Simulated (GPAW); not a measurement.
# Se on a S site in MoS2 monolayer: the Se K absorption edge, part 3 of 3

Aim: near-edge spectra at the defect, next to it and farther off in Se on a S site in MoS2 monolayer.

GPAW 26.7.0; X-ray absorption from dipole matrix elements to empty bands, plane-wave PAW PBE.

So far. Step 7 (Spectrum with XCH, S atom 15): Main maxima below 20 eV (height): 0.2 eV (3.52), 6.0 eV (0.90), 10.7 eV (1.34) and 18.4 eV (1.11). A K edge sees empty p states; the first features are S p mixed into the empty d states of the Mo neighbours, and the broad ones above probably into the cations' higher empty bands. Step 7 (Spectrum with XCH, S atom 15): The total-energy difference is 2483.96 eV.

## (8) Spectrum with XCH, S atom 16

The holes are 8.4 Å apart. The excited electron is kept in the cell, where it fills the lowest empty states and screens the hole. After the field has converged, empty bands are computed with the density fixed and the dipole matrix elements are summed.

The absorber has 3 Mo at 2.41 Å (pyramidal; 4.6 Å from the defect atom).

xas.py

```python
import numpy as np
from ase import Atoms
from ase.parallel import parprint, paropen
from gpaw import GPAW, PW, FermiDirac, Mixer, MixerDif, setup_paths
from gpaw.test import gen
setup_paths.insert(0, '.')
gen('S', name='fch1s', xcname='PBE', corehole=(1, 0, 1), write_xml=True)
from gpaw.mpi import world
world.barrier()

atoms = Atoms('Mo7SeS13',
    cell=[[-6.36, -5.50792157, 0],
     [1.59, -8.26188235, 0],
     [0, 0, 12.73]],
    scaled_positions=[[0.0021658, 0.9994992, 0.5000021],
     [0.2857742, 0.1433177, 0.4991096],
     [0.14249, 0.5715391, 0.4991398],
     [0.5698256, 0.2879181, 0.4999399],
     [0.4286925, 0.7142169, 0.4987391],
     [0.8574923, 0.4282896, 0.4990993],
     [0.7140292, 0.8555014, 0.4999947],
     [0.7617031, 0.0477497, 0.6360074],
     [0.0487569, 0.190739, 0.6221423],
     [0.9051983, 0.6174689, 0.6223143],
     [0.3317435, 0.3347581, 0.622254],
     [0.1920222, 0.760585, 0.6221146],
     [0.6191373, 0.4775631, 0.6220095],
     [0.4748538, 0.9047134, 0.6219745],
     [0.7620956, 0.0475402, 0.3792845],
     [0.0480553, 0.1898736, 0.3763785],
     [0.9042743, 0.6192559, 0.3763657],
     [0.3334978, 0.3338316, 0.37634],
     [0.1901672, 0.7619023, 0.3762531],
     [0.6194843, 0.475706, 0.3762187],
     [0.476377, 0.905153, 0.3763057]],
    pbc=True)
atoms.calc = calc = GPAW(legacy_gpaw=True, mode=PW(400, force_complex_dtype=True), xc='PBE', setups={15: 'fch1s'},
    kpts={'size': (2, 2, 1), 'gamma': True}, occupations=FermiDirac(0.04),
    charge=-1, mixer=Mixer(0.05, 8, 50), maxiter=150,
    convergence={'density': 0.0001, 'eigenstates': 1e-6}, txt='scf.txt')
energy = atoms.get_potential_energy() + calc.get_reference_energy()
ef = calc.get_fermi_level()
out = dict(energy=energy, fermi=ef, forces=atoms.get_forces().tolist())
parprint(f'all-electron energy {energy:.4f} eV, Fermi level {ef:.4f} eV')
ev = np.array([[calc.get_eigenvalues(k, s) for k in range(len(calc.get_ibz_k_points()))] for s in range(calc.get_number_of_spins())])
out['homo'], out['lumo'], out['counts'] = ev[ev < ef].max(), ev[ev > ef].min(), sorted(set((ev < ef).sum((0, 2)).tolist()))
out['filled'] = (ev[:, 0] < ef).sum(1).tolist()

from ase.units import Ha
from gpaw.xas import dipole_matrix_elements
nb = int(calc.get_number_of_electrons() / 2) + 253
top, nb = nb, nb + 8 + nb // 12
nscf = calc.fixed_density(kpts={'size': (2, 2, 1), 'gamma': True}, nbands=nb,
    convergence={'bands': top, 'eigenstates': 5e-3}, maxiter=60, txt='nscf.txt')
cell = atoms.cell.array
ops = [cell.T @ U.T @ np.linalg.inv(cell.T) for U in nscf.wfs.kd.symmetry.op_scc]
filled = [91]  # bands filled in the ground state, by spin
E = np.arange(-6, 28, 0.1)
fwhm = np.interp(E, [4, 25], [0.9, 3.5])
Y, X, zero, highest = 0, 0, 1e9, 1e9
for spin in range(nscf.get_number_of_spins()):
    wfs = nscf.wfs
    mine = wfs.bd.get_slice()  # this rank's bands
    A = dipole_matrix_elements(wfs.setups[15])
    eps = np.zeros((wfs.kd.nibzkpts, nb))
    d = np.zeros((3, A.shape[1], wfs.kd.nibzkpts, nb), complex)
    for kpt in wfs.kpt_u:
        if kpt.s == spin and 15 in kpt.P_ani:
            eps[kpt.k, mine] = kpt.eps_n * Ha
            d[:, :, kpt.k, mine] = (kpt.weight * wfs.nspins / 2) ** 0.5 * np.inner(A, kpt.P_ani[15])
    world.sum(eps)
    world.sum(d)
    T = np.einsum('amkn,bmkn->abkn', d, d.conj()).real
    T = sum(np.einsum('ai,ijkn,bj->abkn', R, T, R) for R in ops) / len(ops)
    empty = np.ones_like(eps, bool) & (np.arange(nb) >= filled[spin])
    zero, highest = min(zero, eps[empty].min()), min(highest, eps[:, top - 1].min())
    lines = [(eps, T, empty)] if spin == 0 else lines + [(eps, T, empty)]
for eps, T, empty in lines:
    f = np.einsum('aakn->akn', T).reshape(3, -1)
    x = eps.ravel() - zero
    w = np.interp(x, E, fwhm) / 2.35482
    g = np.exp(-0.5 * ((E[:, None] - x) / w) ** 2) / (w * (2 * np.pi) ** 0.5)
    Y = Y + (f * empty.ravel()) @ g.T
    X = X + (f * ~empty.ravel()) @ g.T
out.update(E=E.round(2).tolist(), xas=Y.tolist(), xes=X.tolist(), zero=zero, valid=highest - zero, nk=len(eps), nb=nb)
for i in range(0, len(E), 10):
    parprint(f'{E[i]:7.2f}', *(f'{v:10.3e}' for v in Y[:, i]))
import json
with paropen('out.json', 'w') as f:
    json.dump(out, f)
```

Started as:

```sh
> OMP_NUM_THREADS=1 mpirun -n 4 gpaw python xas.py
```

Numbers of over 12 decimals in the logs are rounded to 6 here.

The program printed:

```text
Input parameters:
  charge: -1
  convergence: {density: 0.0001,
                eigenstates: 1e-06}
  kpts: {gamma: True,
         size: (2, 2, 1)}
  maxiter: 150
  mixer: {backend: pulay,
          beta: 0.05,
          method: separate,
          nmaxold: 8,
          weight: 50}
  mode: {ecut: 400.0,
         force_complex_dtype: True,
         name: pw}
  occupations: {fixmagmom: False,
[...]
*p    :     0.281008
*d    :     0.000000
--------------------------------

Diagonalizing with gridspacing h=0.050

state   all-electron     PAW
-------------------------------
3s:      -1.143740    -1.144551
3p:      -0.718992    -0.719674
*d:                   -0.150764
*f:                   -0.016520
-------------------------------
all-electron energy -975860.7521 eV, Fermi level 2.4637 eV
[...]
26.00  9.272e-07  9.347e-07  1.423e-06
  27.00  4.981e-07  5.120e-07  9.072e-07
[key lines of the parts left out:]
Converged after 22 iterations.
Dipole moment: (10.170986, 29.167544, 0.000788) |e|*Ang
Free energy:   -163.833929
Fermi level: 2.46371
```

Elapsed: 3.3 min, on 4 MPI ranks of Arm Neoverse V2, shared host; peak memory 0.93 GiB; 13 min of CPU time.

The S K spectrum, S atom 16, excited-electron core hole (neutral cell) (energy from the bottom of the conduction band, which holds the excited electron; intensity scaled to a mean of 1 over the first 20 eV):

```tsv
E (eV)	isotropic	ε ∥ x	ε ∥ y	ε ∥ z
-2.0	0.00	0.00	0.00	0.00
-1.5	0.00	0.00	0.00	0.00
-1.0	0.05	0.07	0.07	0.02
-0.5	0.89	1.18	1.12	0.36
0.0	3.20	4.13	4.00	1.48
0.5	3.15	3.82	3.82	1.82
1.0	1.79	1.73	1.77	1.88
1.5	1.24	1.14	1.16	1.41
2.0	1.15	1.14	1.15	1.18
2.5	1.03	0.87	0.90	1.32
3.0	0.34	0.22	0.24	0.58
3.5	0.06	0.03	0.03	0.13
4.0	0.13	0.05	0.05	0.30
4.5	0.27	0.07	0.06	0.67
5.0	0.44	0.11	0.12	1.08
5.5	0.66	0.24	0.25	1.50
6.0	0.92	0.50	0.49	1.77
6.5	0.86	0.66	0.66	1.27
7.0	0.82	0.79	0.80	0.88
7.5	0.97	1.01	1.02	0.89
8.0	1.07	1.16	1.16	0.91
8.5	1.11	1.22	1.21	0.89
9.0	1.13	1.26	1.23	0.89
9.5	1.16	1.31	1.27	0.90
10.0	1.23	1.38	1.39	0.93
10.5	1.31	1.46	1.48	0.98
11.0	1.28	1.39	1.40	1.06
11.5	1.17	1.19	1.18	1.15
12.0	1.04	0.99	0.97	1.16
12.5	0.93	0.87	0.86	1.06
13.0	0.83	0.80	0.80	0.90
13.5	0.74	0.73	0.73	0.75
14.0	0.67	0.68	0.68	0.66
14.5	0.67	0.69	0.68	0.63
15.0	0.72	0.76	0.75	0.66
15.5	0.80	0.83	0.84	0.74
16.0	0.88	0.87	0.90	0.86
16.5	0.94	0.89	0.92	1.00
17.0	0.99	0.91	0.93	1.12
17.5	1.04	0.96	0.96	1.20
18.0	1.08	1.02	1.01	1.22
18.5	1.10	1.07	1.06	1.17
19.0	1.10	1.10	1.11	1.09
19.5	1.09	1.13	1.15	0.99
20.0	1.07	1.14	1.18	0.89
20.5	1.06	1.16	1.19	0.83
21.0	1.06	1.18	1.20	0.80
21.5	1.06	1.19	1.19	0.80
```

Main maxima below 20 eV (height): 0.2 eV (3.62), 2.2 eV (1.19), 6.1 eV (0.94) and 10.7 eV (1.31). 

The total-energy difference is 2483.92 eV. With the free-atom term of -16.94 eV for this edge, the photon energy is 2466.98 eV.

## (9) The sites side by side

```tsv
atom	surroundings	onset shift (eV)	energy of the highest intensity below 20 eV
15	3 Mo at 2.41 Å (pyramidal; 3.3 Å from the defect atom)	+0.00	0.2
16	3 Mo at 2.41 Å (pyramidal; 4.6 Å from the defect atom)	-0.03	0.2
```

On one energy scale, from the first site's zero:

```tsv
E (eV)	atom 15	atom 16
-2.0	0.00	0.00
-1.0	0.06	0.07
0.0	3.14	3.30
1.0	1.90	1.74
2.0	1.11	1.16
3.0	0.30	0.31
4.0	0.15	0.14
5.0	0.55	0.45
6.0	0.90	0.93
7.0	0.79	0.83
8.0	1.09	1.08
9.0	1.13	1.13
10.0	1.25	1.24
11.0	1.31	1.28
12.0	1.05	1.03
13.0	0.84	0.82
14.0	0.66	0.67
15.0	0.68	0.73
16.0	0.85	0.88
17.0	0.99	0.99
18.0	1.10	1.08
19.0	1.09	1.10
20.0	1.04	1.07
21.0	1.03	1.06
```

## (10) What came out

```yaml
absorber_and_edge: Se K, atom 8 of the ground-state input (counted from 1)
surroundings: 3 Mo at 2.53 Å (pyramidal; the defect atom itself)
highest_intensity_below_20_ev: 0.6 eV above the zero, height 1.99
```

**Reading.** The Se K edge of atom 8, with 3 Mo at 2.53 Å (pyramidal; the defect atom itself), has its highest intensity of the first 20 eV at 0.6 eV above the zero, 2.0 times the mean level of the first 20 eV (Gaussian full width 2.33 eV up to 4 eV, rising linearly to 3.5 eV at 25 eV). The S K spectra of the 2 sites differ in shape by up to 4 % r.m.s. after the best shift, and their zeros spread over 0.03 eV. At the Se K edge of atom 8 polarisation matters most near 0.0 eV, where the curves differ by 1.0 on this scale. The script folds with a Gaussian, whereas the core hole's own line is a Lorentzian, so the onset is too steep and the first peak too high. Some eV above the zero the states pass the vacuum level, and features normal to the sheet may then be states of the box. In so small a cell the defects form an ordered array, and no site is far from one. The mesh is coarse (0.43 Å⁻¹ between points), so small maxima may be mesh ripples. Lifetime broadening is put in by hand, and intensities beyond about 20 eV depend on it and on the partial waves.

[Banner, clock and machine lines of the logs are left out without a mark of their own.]

[Logs are printed without paths, hosts, clocks, repeated set-up lines and the standing remarks that a program may print on its own settings, such as how far it seeks lower states.]

[Hosts, paths, dates, database ids (printed as entryN), source tags and the programs' standing remarks are cut or masked in the printed files.]

[Lists of maxima count a maximum above −3 eV only where it reaches 4 % of the highest in the window and stands out from its surroundings by 2 % of it (1.5 % where it reaches 55 %); shoulders and weaker maxima are passed over, and of the rest the first, up to two pre-edge ones and the few strongest are named.]
